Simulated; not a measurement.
## Metal on semiconductor: SiC/AlN/HfN

Aim: where the metal's Fermi level sits in the semiconductor's gap in SiC/AlN/HfN, and what the stack passes. The semiconductor is SiC zinc blende(111), undoped, with its far face capped by hydrogen, and the metal is HfN rock salt(111), with AlN zinc blende(111) between them (whole bilayers). After relaxation the nearest pair at the metal is N–Al at 2.33 Å, at a slant. The common net has a side of 3.104 Å, which strains the semiconductor by +0.2 %, the layer between by -0.2 % and the metal by -3.1 %, against typed lattice constants near PBE's. The first steps treat the bulk crystals alone.

Method: PBE DFT, plane waves, PAW files, in the first sound run; inputs show where later runs differ.

### 1. The structure

The structure is trigonal, space group R3m (No. 160). The conventional cell has a = 3.104 Å, b = 3.104 Å, c = 7.575 Å, α = 90.00°, β = 90.00°, γ = 120.00°. Si has 4 C at 1.89 to 1.90 Å nearest. Nearest to C lie 4 Si at 1.89 to 1.90 Å. Farther neighbours are not listed.

As a file:

```cif
data_structure
_symmetry_space_group_name_H-M 'R3m:H'
_symmetry_Int_Tables_number 160
_cell_length_a 3.1040
_cell_length_b 3.1040
_cell_length_c 7.5746
_cell_angle_alpha 90.000
_cell_angle_beta 90.000
_cell_angle_gamma 120.000
_cell_volume 63.20
loop_
_atom_site_label
_atom_site_type_symbol
_atom_site_symmetry_multiplicity
_atom_site_Wyckoff_symbol
_atom_site_fract_x
_atom_site_fract_y
_atom_site_fract_z
_atom_site_occupancy
Si1 Si 3 a 0.00000 0.00000 0.00000 1
C1 C 3 a 0.33333 0.66667 0.41667 1
```

### 2. The strained electrode, electrode SiC zinc blende(111)

The electrode is held to the junction's net and relaxed along the normal; its spacing is used for the ideal lead layers.

input.yaml

```yaml
crystal:
  lattice:
    - [3.104, 0.0, 0.0]
    - [-1.552, 2.6881428533, 0.0]
    - [0.0, 0.0, 7.574599]
  atoms:
    - { symbol: Si, position: [0.0, 0.0, 0.0] }
    - { symbol: C, position: [0.0, 0.0, 0.25] }
    - { symbol: Si, position: [0.3333333333, 0.6666666667, 0.3333333333] }
    - { symbol: C, position: [0.3333333333, 0.6666666667, 0.5833333333] }
    - { symbol: Si, position: [0.6666666667, 0.3333333333, 0.6666666667] }
    - { symbol: C, position: [0.6666666667, 0.3333333333, 0.9166666667] }
kpoints:
  mp_grid: { grid: [12, 12, 4] }
scf:
  occupations: { method: fermi_dirac, width: 0.1 }
  max_iter: 150
hamiltonian:
  xc: pbe
relax:
  f_tol: 0.01
  max_steps: 40
  cell: { fix: [a, b, angles] }
```

Run with:

```bash
> dft run input.yaml --threads 4 --pin off --max-ram 12288MiB --backend cpu --events-out ev --progress --plain --runs-dir out
```

Numbers of over 12 decimals in the logs are rounded to 6 here.

The log of the run:

```text
Engine: dft, x86_64-unknown-linux-gnu
Pseudopotentials: kind: paw
Pseudopotential: Si, paw, valence charge 4, recommended cutoff 420 eV (normal), Si.paw
Pseudopotential: C, paw, valence charge 4, recommended cutoff 420 eV (normal), C.paw
Functional definition: PBE
  parameter kappa = 0.804
  parameter beta = 0.066725
  exchange = pbe_x(kappa = kappa, mu = beta*pi^2/3)
  correlation = pbe_c(beta = beta)
Crystal: 6 atoms, lattice volume = 63.202 Å³
Basis set: ecut = 420 eV, 1249 PW (Γ), exchange–correlation on 48×48×108 points (8 copies of the dense FFT grid, shifted against one another)
Bands: 18, of which v1, the nominal top of the filled ones, is band 12 counted from 1 (11 counted from 0)
Symmetry: 18 space group operations
Space group: R3m (ITA 160), of the structure as read, at distance tolerance 4.0e-5 Å
k-points: 69 of 576 (time reversal used)
Non-local potential: Si, projectors of the file, l = 0: 2, l = 1: 2, l = 2: 2
Non-local potential: C, projectors of the file, l = 0: 2, l = 1: 2, l = 2: 1
PAW form: soft (Blöchl's): semilocal exchange-correlation on the pseudo side does not see the compensation charge
PAW one-centre angular grid: Si, 110 points (default); XC on 64 Gauss nodes
PAW one-centre angular grid: C, 110 points (default); XC on 64 Gauss nodes
Initial density: superposition of atomic densities (neutral atoms: chi_scale 0, normalization atom), corrected by the library's trained network
Initial wavefunctions: pseudopotential atomic-orbital guess
Functional: x = pbe(κ = 0.804, μ = 0.219515), c = pbe(β = 0.066725)
SCF iter   1: F=—  HF=-2661.479239 eV  |F-HF|=—  |Δ(HF+E_count)|=         —  Δρ=2.41e-3  dr2=3.92e-3  ethr=1.77e-3  ⟨swp⟩=5.8  Hψ=7145  notcnv=0
preconditioner: auto → none  [insulator: Δε(μ)=1.336 eV  Ē_g=11.832 eV  σ=0.100 eV  W_gap=1.00  n_scr=4 (ndim 8)  ℏωp=22.9 eV  f_vac=0.000  D(μ)=0.00/eV (n_scr^D=0)  ε∞_Penn≈4.7]
SCF iter   2: F=—  HF=-2661.479205 eV  |F-HF|=—  |Δ(HF+E_count)|=   3.35e-5  Δρ=5.54e-4  dr2=5.97e-5  ethr=1.63e-5  ⟨swp⟩=2.3  Hψ=2597  notcnv=0
SCF iter   3: F=—  HF=-2661.479366 eV  |F-HF|=—  |Δ(HF+E_count)|=   1.60e-4  Δρ=2.58e-4  dr2=1.22e-5  ethr=2.49e-7  ⟨swp⟩=2.8  Hψ=1995  notcnv=0
iter 4 did not close the SCF: its close was put off for the readings that it lacked (scf_convergence_deferred on its scf_iter line)
SCF iter   4: F=-2661.479412 eV  HF=-2661.479412 eV  |F-HF|=1.92e-7  |Δ(HF+E_count)|=   4.62e-5  Δρ=1.37e-5  dr2=5.27e-8  ethr=5.10e-8  ⟨swp⟩=2.0  Hψ=1945  notcnv=0
iter 5 did not close the SCF: its close was put off for the readings that it lacked (scf_convergence_deferred on its scf_iter line)
SCF iter   5: F=-2661.479412 eV  HF=-2661.479412 eV  |F-HF|=7.82e-10  |Δ(HF+E_count)|=   2.17e-7  Δρ=1.49e-6  dr2=8.95e-10  ethr=2.20e-10  ⟨swp⟩=2.0  Hψ=1974  notcnv=0
SCF iter   6: F=-2661.479412 eV  HF=-2661.479412 eV  |F-HF|=2.91e-11  |Δ(HF+E_count)|=  9.11e-10  Δρ=2.19e-7  dr2=1.74e-11  ethr=3.73e-12  ⟨swp⟩=1.4  Hψ=3484  notcnv=0
SCF 1 converged in 6 iterations: F = -2661.479412 eV  dr2 = 1.74e-11
  greatest PAW one-centre occupation: 0.643 electrons in one spin orbital (limit 2), on the C atom at site 5 (counted from 0), in its partial waves of l = 0
relax step   1: F+E_penalty+E_count = -2661.47941226 eV  Δ(F+E_penalty+E_count) = +0.000e0 eV  max|allowed force component| = 3.297e-2 eV/Å  Δτ_max = 0.0000 Å  P = -0.643 GPa  Ω = 63.202 Å³  fix = [a, b, alpha, beta, gamma]  reactions: a -1.300, b -1.300 GPa  (6 SCF iters, dr2 threshold 1.00e-7 eV, accepted)
Crystal: 6 atoms, lattice volume = 63.246 Å³
Initial density: handed on by an earlier stage of this run
Initial wavefunctions: those handed on with the density
iter 1 solved again at ethr=1.18e-7 eV; its pass at ethr=3.10e-3 eV (dr2=2.83e-5 eV) is discarded
SCF iter   1: F=—  HF=-2661.479454 eV  |F-HF|=—  |Δ(HF+E_count)|=         —  Δρ=2.10e-4  dr2=3.05e-5  ethr=1.18e-7  ⟨swp⟩=2.8  Hψ=6960  notcnv=0
preconditioner: auto → none  [insulator: Δε(μ)=1.362 eV  Ē_g=11.836 eV  σ=0.100 eV  W_gap=1.00  n_scr=4 (ndim 8)  ℏωp=22.9 eV  f_vac=0.000  D(μ)=0.00/eV (n_scr^D=0)  ε∞_Penn≈4.7]
SCF iter   2: F=—  HF=-2661.479466 eV  |F-HF|=—  |Δ(HF+E_count)|=   1.20e-5  Δρ=5.14e-5  dr2=1.26e-6  ethr=1.18e-7  ⟨swp⟩=2.1  Hψ=1887  notcnv=0
iter 3 did not close the SCF: its close was put off for the readings that it lacked (scf_convergence_deferred on its scf_iter line)
SCF iter   3: F=-2661.479465 eV  HF=-2661.479465 eV  |F-HF|=4.12e-10  |Δ(HF+E_count)|=   3.27e-7  Δρ=1.40e-5  dr2=6.36e-8  ethr=5.26e-9  ⟨swp⟩=2.5  Hψ=2124  notcnv=0
iter 4 did not close the SCF: its close was put off for the readings that it lacked (scf_convergence_deferred on its scf_iter line)
SCF iter   4: F=-2661.479465 eV  HF=-2661.479465 eV  |F-HF|=1.09e-9  |Δ(HF+E_count)|=   4.88e-9  Δρ=2.30e-6  dr2=1.33e-9  ethr=2.65e-10  ⟨swp⟩=2.0  Hψ=2070  notcnv=0
iter 5 did not close the SCF: its close was put off for the readings that it lacked (scf_convergence_deferred on its scf_iter line)
SCF iter   5: F=-2661.479465 eV  HF=-2661.479465 eV  |F-HF|=2.86e-11  |Δ(HF+E_count)|=   1.19e-9  Δρ=2.81e-7  dr2=2.69e-11  ethr=5.56e-12  ⟨swp⟩=2.5  Hψ=2054  notcnv=0
SCF iter   6: F=-2661.479465 eV  HF=-2661.479465 eV  |F-HF|=1.82e-12  |Δ(HF+E_count)|=  3.46e-11  Δρ=4.47e-8  dr2=5.81e-13  ethr=1.00e-12  ⟨swp⟩=1.0  Hψ=2760  notcnv=0
SCF 2 converged in 6 iterations: F = -2661.479465 eV  dr2 = 5.81e-13
relax step   2: F+E_penalty+E_count = -2661.47946532 eV  Δ(F+E_penalty+E_count) = -5.305e-5 eV  max|allowed force component| = 2.638e-2 eV/Å  Δτ_max = 0.0000 Å  P = -0.792 GPa  Ω = 63.246 Å³  energy of the carried Pulay correction = -7.730e-5 eV  fix = [a, b, alpha, beta, gamma]  reactions: a -1.325, b -1.325 GPa  (6 SCF iters, dr2 threshold 6.00e-7 eV, accepted)
Crystal: 6 atoms, lattice volume = 63.262 Å³
iter 1 solved again at ethr=7.63e-8 eV; its pass at ethr=3.10e-3 eV (dr2=1.83e-5 eV) is discarded
SCF iter   1: F=—  HF=-2661.479488 eV  |F-HF|=—  |Δ(HF+E_count)|=         —  Δρ=1.90e-4  dr2=2.10e-5  ethr=7.63e-8  ⟨swp⟩=2.7  Hψ=6847  notcnv=0
preconditioner: auto → none  [insulator: Δε(μ)=1.358 eV  Ē_g=11.834 eV  σ=0.100 eV  W_gap=1.00  n_scr=4 (ndim 8)  ℏωp=22.9 eV  f_vac=0.000  D(μ)=0.00/eV (n_scr^D=0)  ε∞_Penn≈4.7]
SCF iter   2: F=—  HF=-2661.479504 eV  |F-HF|=—  |Δ(HF+E_count)|=   1.63e-5  Δρ=5.46e-5  dr2=1.26e-6  ethr=7.63e-8  ⟨swp⟩=2.4  Hψ=1957  notcnv=0
iter 3 did not close the SCF: its close was put off for the readings that it lacked (scf_convergence_deferred on its scf_iter line)
SCF iter   3: F=-2661.479504 eV  HF=-2661.479504 eV  |F-HF|=1.91e-9  |Δ(HF+E_count)|=   3.83e-7  Δρ=1.19e-5  dr2=3.87e-8  ethr=5.23e-9  ⟨swp⟩=2.6  Hψ=2032  notcnv=0
iter 4 did not close the SCF: its close was put off for the readings that it lacked (scf_convergence_deferred on its scf_iter line)
SCF iter   4: F=-2661.479504 eV  HF=-2661.479504 eV  |F-HF|=6.03e-10  |Δ(HF+E_count)|=   3.92e-9  Δρ=1.82e-6  dr2=1.49e-9  ethr=1.61e-10  ⟨swp⟩=2.1  Hψ=1998  notcnv=0
iter 5 did not close the SCF: its close was put off for the readings that it lacked (scf_convergence_deferred on its scf_iter line)
SCF iter   5: F=-2661.479504 eV  HF=-2661.479504 eV  |F-HF|=4.55e-12  |Δ(HF+E_count)|=  1.19e-10  Δρ=1.87e-7  dr2=1.19e-11  ethr=6.20e-12  ⟨swp⟩=2.0  Hψ=1880  notcnv=0
SCF iter   6: F=-2661.479504 eV  HF=-2661.479504 eV  |F-HF|=9.09e-13  |Δ(HF+E_count)|=  7.73e-12  Δρ=3.28e-8  dr2=2.42e-13  ethr=1.00e-12  ⟨swp⟩=1.0  Hψ=2760  notcnv=0
SCF 3 converged in 6 iterations: F = -2661.479504 eV  dr2 = 2.42e-13
relax step   3: F+E_penalty+E_count = -2661.47950358 eV  Δ(F+E_penalty+E_count) = -3.826e-5 eV  max|allowed force component| = 2.113e-3 eV/Å  Δτ_max = 0.0006 Å  P = -0.848 GPa  Ω = 63.262 Å³  energy of the carried Pulay correction = -1.060e-4 eV  fix = [a, b, alpha, beta, gamma]  reactions: a -1.297, b -1.297 GPa  (6 SCF iters, dr2 threshold 1.90e-7 eV, accepted)
[...]
relax step   4: F+E_penalty+E_count = -2661.47962803 eV  Δ(F+E_penalty+E_count) = -1.245e-4 eV  max|allowed force component| = 2.116e-3 eV/Å  Δτ_max = 0.0000 Å  P = -0.845 GPa  Ω = 63.262 Å³  fix = [a, b, alpha, beta, gamma]  reactions: a -1.296, b -1.296 GPa  stress off target by 5.59e-2 GPa on what of the cell is left free  SCF on the basis re-selected at this cell (its energy is not comparable with the rows above)  (8 SCF iters)
[...]
relax step   5: F+E_penalty+E_count = -2661.47961919 eV  Δ(F+E_penalty+E_count) = +8.842e-6 eV  max|allowed force component| = 4.039e-6 eV/Å  Δτ_max = 0.0000 Å  P = -0.864 GPa  Ω = 63.268 Å³  energy of the carried Pulay correction = -1.007e-5 eV  fix = [a, b, alpha, beta, gamma]  reactions: a -1.297, b -1.297 GPa  (7 SCF iters, dr2 threshold 7.82e-9 eV, accepted)
iter 1 solved again at ethr=8.09e-8 eV; its pass at ethr=3.10e-3 eV (dr2=1.94e-5 eV) is discarded
SCF iter   1: F=—  HF=-2661.479594 eV  |F-HF|=—  |Δ(HF+E_count)|=         —  Δρ=4.04e-6  dr2=4.59e-9  ethr=8.09e-8  ⟨swp⟩=3.0  Hψ=10484  notcnv=0
eigensolver tolerance schedule: the retry pair's looser diagonalisation over-reported the residual by 4226.83 of it (diagonalisation noise at 0.12 of the residual, at the tolerance the schedule requests for it); recorded, not acted on — ethr = c·dr2/N_el stays at c = 1.0e-1
preconditioner: auto → none  [insulator: Δε(μ)=1.360 eV  Ē_g=11.834 eV  σ=0.100 eV  W_gap=1.00  n_scr=4 (ndim 8)  ℏωp=22.9 eV  f_vac=0.000  D(μ)=0.00/eV (n_scr^D=0)  ε∞_Penn≈4.7]
SCF iter   2: F=—  HF=-2661.479619 eV  |F-HF|=—  |Δ(HF+E_count)|=   2.55e-5  Δρ=2.21e-6  dr2=1.74e-9  ethr=1.91e-11  ⟨swp⟩=3.0  Hψ=2823  notcnv=0
SCF iter   3: F=—  HF=-2661.479619 eV  |F-HF|=—  |Δ(HF+E_count)|=  2.03e-10  Δρ=1.42e-6  dr2=6.36e-10  ethr=7.23e-12  ⟨swp⟩=1.0  Hψ=1242  notcnv=0
SCF iter   4: F=—  HF=-2661.479619 eV  |F-HF|=—  |Δ(HF+E_count)|=  4.09e-11  Δρ=9.11e-7  dr2=2.39e-10  ethr=2.65e-12  ⟨swp⟩=1.0  Hψ=1242  notcnv=0
SCF iter   5: F=—  HF=-2661.479619 eV  |F-HF|=—  |Δ(HF+E_count)|=  1.36e-12  Δρ=6.93e-7  dr2=1.35e-10  ethr=1.00e-12  ⟨swp⟩=1.0  Hψ=1242  notcnv=0
SCF iter   6: F=—  HF=-2661.479619 eV  |F-HF|=—  |Δ(HF+E_count)|=  2.73e-12  Δρ=5.32e-7  dr2=7.95e-11  ethr=1.00e-12  ⟨swp⟩=1.0  Hψ=1242  notcnv=0
iter 7 did not close the SCF: its close was put off for the readings that it lacked (scf_convergence_deferred on its scf_iter line)
SCF iter   7: F=-2661.479619 eV  HF=-2661.479619 eV  |F-HF|=3.18e-12  |Δ(HF+E_count)|=  1.82e-12  Δρ=2.84e-7  dr2=2.27e-11  ethr=1.00e-12  ⟨swp⟩=1.0  Hψ=1242  notcnv=0
iter 8 did not close the SCF: its close was put off for the readings that it lacked (scf_convergence_deferred on its scf_iter line)
SCF iter   8: F=-2661.479619 eV  HF=-2661.479619 eV  |F-HF|=1.36e-12  |Δ(HF+E_count)|=  9.09e-13  Δρ=1.03e-7  dr2=3.00e-12  ethr=1.00e-12  ⟨swp⟩=1.0  Hψ=1242  notcnv=0
iter 9 did not close the SCF: its close was put off for the readings that it lacked (scf_convergence_deferred on its scf_iter line)
SCF iter   9: F=-2661.479619 eV  HF=-2661.479619 eV  |F-HF|=4.55e-13  |Δ(HF+E_count)|=  9.09e-13  Δρ=3.64e-8  dr2=3.63e-13  ethr=1.00e-12  ⟨swp⟩=1.0  Hψ=1242  notcnv=0
iter 10 did not close the SCF: its close was put off for the readings that it lacked (scf_convergence_deferred on its scf_iter line)
SCF iter  10: F=-2661.479619 eV  HF=-2661.479619 eV  |F-HF|=9.09e-13  |Δ(HF+E_count)|=  9.09e-13  Δρ=3.67e-10  dr2=8.10e-17  ethr=1.00e-12  ⟨swp⟩=1.0  Hψ=1242  notcnv=0
SCF iter  11: F=-2661.479619 eV  HF=-2661.479619 eV  |F-HF|=9.09e-13  |Δ(HF+E_count)|=  4.55e-13  Δρ=3.93e-10  dr2=7.85e-17  ethr=1.00e-12  ⟨swp⟩=1.0  Hψ=2762  notcnv=0
SCF 6 converged in 11 iterations: F = -2661.479619 eV  dr2 = 7.85e-17
relax step   6: F+E_penalty+E_count = -2661.47961919 eV  Δ(F+E_penalty+E_count) = +2.274e-12 eV  max|allowed force component| = 4.030e-6 eV/Å  Δτ_max = 0.0000 Å  P = -0.864 GPa  Ω = 63.268 Å³  fix = [a, b, alpha, beta, gamma]  reactions: a -1.297, b -1.297 GPa  stress off target by 7.13e-4 GPa on what of the cell is left free  SCF on the basis re-selected at this cell (its energy is not comparable with the rows above)  (11 SCF iters)
basis re-selected at this cell: Δ(F+E_penalty+E_count) = +2.274e-12 eV, ΔP = +0.000 GPa vs the last step (what re-selecting the basis moved, of the pressure what is left beyond the Pulay correction that the steps carried, after the strain that the cell walked since its last selection, with what the two solves' SCF thresholds leave and, on support functions, any second-order correction that the steps lacked; it is no  [...]
SCF converged after 11 iterations
Free energy (F): -2661.479619 eV
Harris-Foulkes:  -2661.479619 eV  (|F-HF|=9.09e-13)
Internal energy: -2661.479565 eV  (E = F + TS)
E sigma→0 (E₀):  -2661.479592 eV
Entropy (-TS):   -0.000054 eV (-0.009 meV/atom)
Fermi energy:    10.023106 eV
--- Per-component energies (eV) ---
  E_band       = 81.552984
  E_kinetic    = 404.093395
  E_local      = -316.698574  (includes V_loc(G=0)·N_el)
  E_nonlocal   = 154.844029
  E_hartree    = 96.731563
  E_xc         = -315.493054
  E_vxc        = -326.785640  (∫ρ·V_xc dr)
  E_paw        = -1836.006010  (= ΣΔE_a)
  E_vpaw       = -27.363387  (= ΣTr[D̂ρ^β])
  E_aug_tail   = 0.000035  (compensation charges beyond the density's cutoff)
  E_ewald      = -848.950949
  E_smearing   = -0.000054  (= −TS)
  E_closure    = 0.000000  (closes the sum)
  Σ components = -2661.479619   (vs F -2661.479619, Δ=0.00e0)
--- Forces (eV/Å), atoms counted from 1 ---
  atom   1  Si     0.00000000     0.00000000    -0.00000399
  atom   2  C      0.00000000    -0.00000000     0.00000407
  atom   3  Si     0.00000000     0.00000000    -0.00000399
  atom   4  C      0.00000000    -0.00000000     0.00000407
  atom   5  Si    -0.00000000     0.00000000    -0.00000399
  atom   6  C      0.00000000    -0.00000000     0.00000407
  max |Σ_I F_I| component: 2.53e-7 eV/Å
--- Stress (GPa, compression-positive) ---
       -1.296626      -0.000000      -0.000000
        0.000000      -1.296626       0.000000
       -0.000000       0.000000       0.000713
  P = ⅓ Tr σ = -0.8642 GPa (-8.642 kbar)
--- Relaxed structure (4 steps of the walk, 4 accepted, 2 SCFs on fresh bases) ---
  F+E_penalty+E_count = -2661.47961919 eV   max|allowed force component| = 4.030e-6 eV/Å   (the final SCF, on the basis selected at the relaxed cell)
  cell:  # Å, volume = 63.2680 Å³
    - [3.104000, 0, 0]
    - [-1.552000, 2.688143, 0]
    - [0, 0, 7.582462]
  atoms:
    - { symbol: Si, position: [0, 0, -8.380454009590214e-5] }
    - { symbol: C, position: [0, 0, 0.250084] }
    - { symbol: Si, position: [0.333333, 0.666667, 0.333250] }
    - { symbol: C, position: [0.333333, 0.666667, 0.583417] }
    - { symbol: Si, position: [0.666667, 0.333333, 0.666583] }
    - { symbol: C, position: [0.666667, 0.333333, 0.916750] }
```

It took 9.2 s on 4 threads of Intel Xeon Platinum 8488C (Sapphire Rapids), shared host; peak memory 0.47 GiB; 31 s of CPU time.

Relaxation path:

```
step  energy less that of the first step (eV)  largest force component (eV/Å)  pressure (GPa)  volume (Å³)
   1                                   0.0000                          0.0330           -0.64        63.20
   2                                  -0.0001                          0.0264           -0.79        63.25
   3                                  -0.0001                          0.0021           -0.85        63.26
  4*                                  -0.0002                          0.0021           -0.85        63.26
   5                                  -0.0002                          0.0000           -0.86        63.27
  6*                                  -0.0002                          0.0000           -0.86        63.27
```

Relaxation steps marked * repeat the geometry before them on a plane-wave basis chosen anew for their cell, so energy and pressure can jump there.

Forces are held to the 18 operations that the run works with; a distortion that breaks them can't arise in this run.

```
     cell as run  before  after  change
           a (Å)   3.104  3.104  -0.0 %
           b (Å)   3.104  3.104  -0.0 %
           c (Å)   7.575  7.582  +0.1 %
volume (Å³/atom)   10.53  10.54  +0.1 %
```

Final coordinates:

```cif
data_structure
_symmetry_space_group_name_H-M 'P 1'
_symmetry_Int_Tables_number 1
_cell_length_a 3.1040
_cell_length_b 3.1040
_cell_length_c 7.5825
_cell_angle_alpha 90.000
_cell_angle_beta 90.000
_cell_angle_gamma 120.000
_cell_volume 63.27
loop_
_atom_site_label
_atom_site_type_symbol
_atom_site_fract_x
_atom_site_fract_y
_atom_site_fract_z
_atom_site_occupancy
Si1 Si 0.00000 0.00000 0.99992 1
C2 C 0.00000 0.00000 0.25008 1
Si3 Si 0.33333 0.66667 0.33325 1
C4 C 0.33333 0.66667 0.58342 1
Si5 Si 0.66667 0.33333 0.66658 1
C6 C 0.66667 0.33333 0.91675 1
```

This step gave:

| Item | Value |
| --- | --- |
| free energy | -2661.4796 eV |
| Fermi energy | 10.02 eV |
| pressure | -0.8642 GPa |

(Continued in part 2 of 6.)

[Logs are printed without paths, hosts, clocks, repeated set-up lines and the standing remarks that a program may print on its own settings, such as how far it seeks lower states.]

[Hosts, paths, dates, database ids (printed as entryN), source tags and the programs' standing remarks are cut or masked in the printed files.]
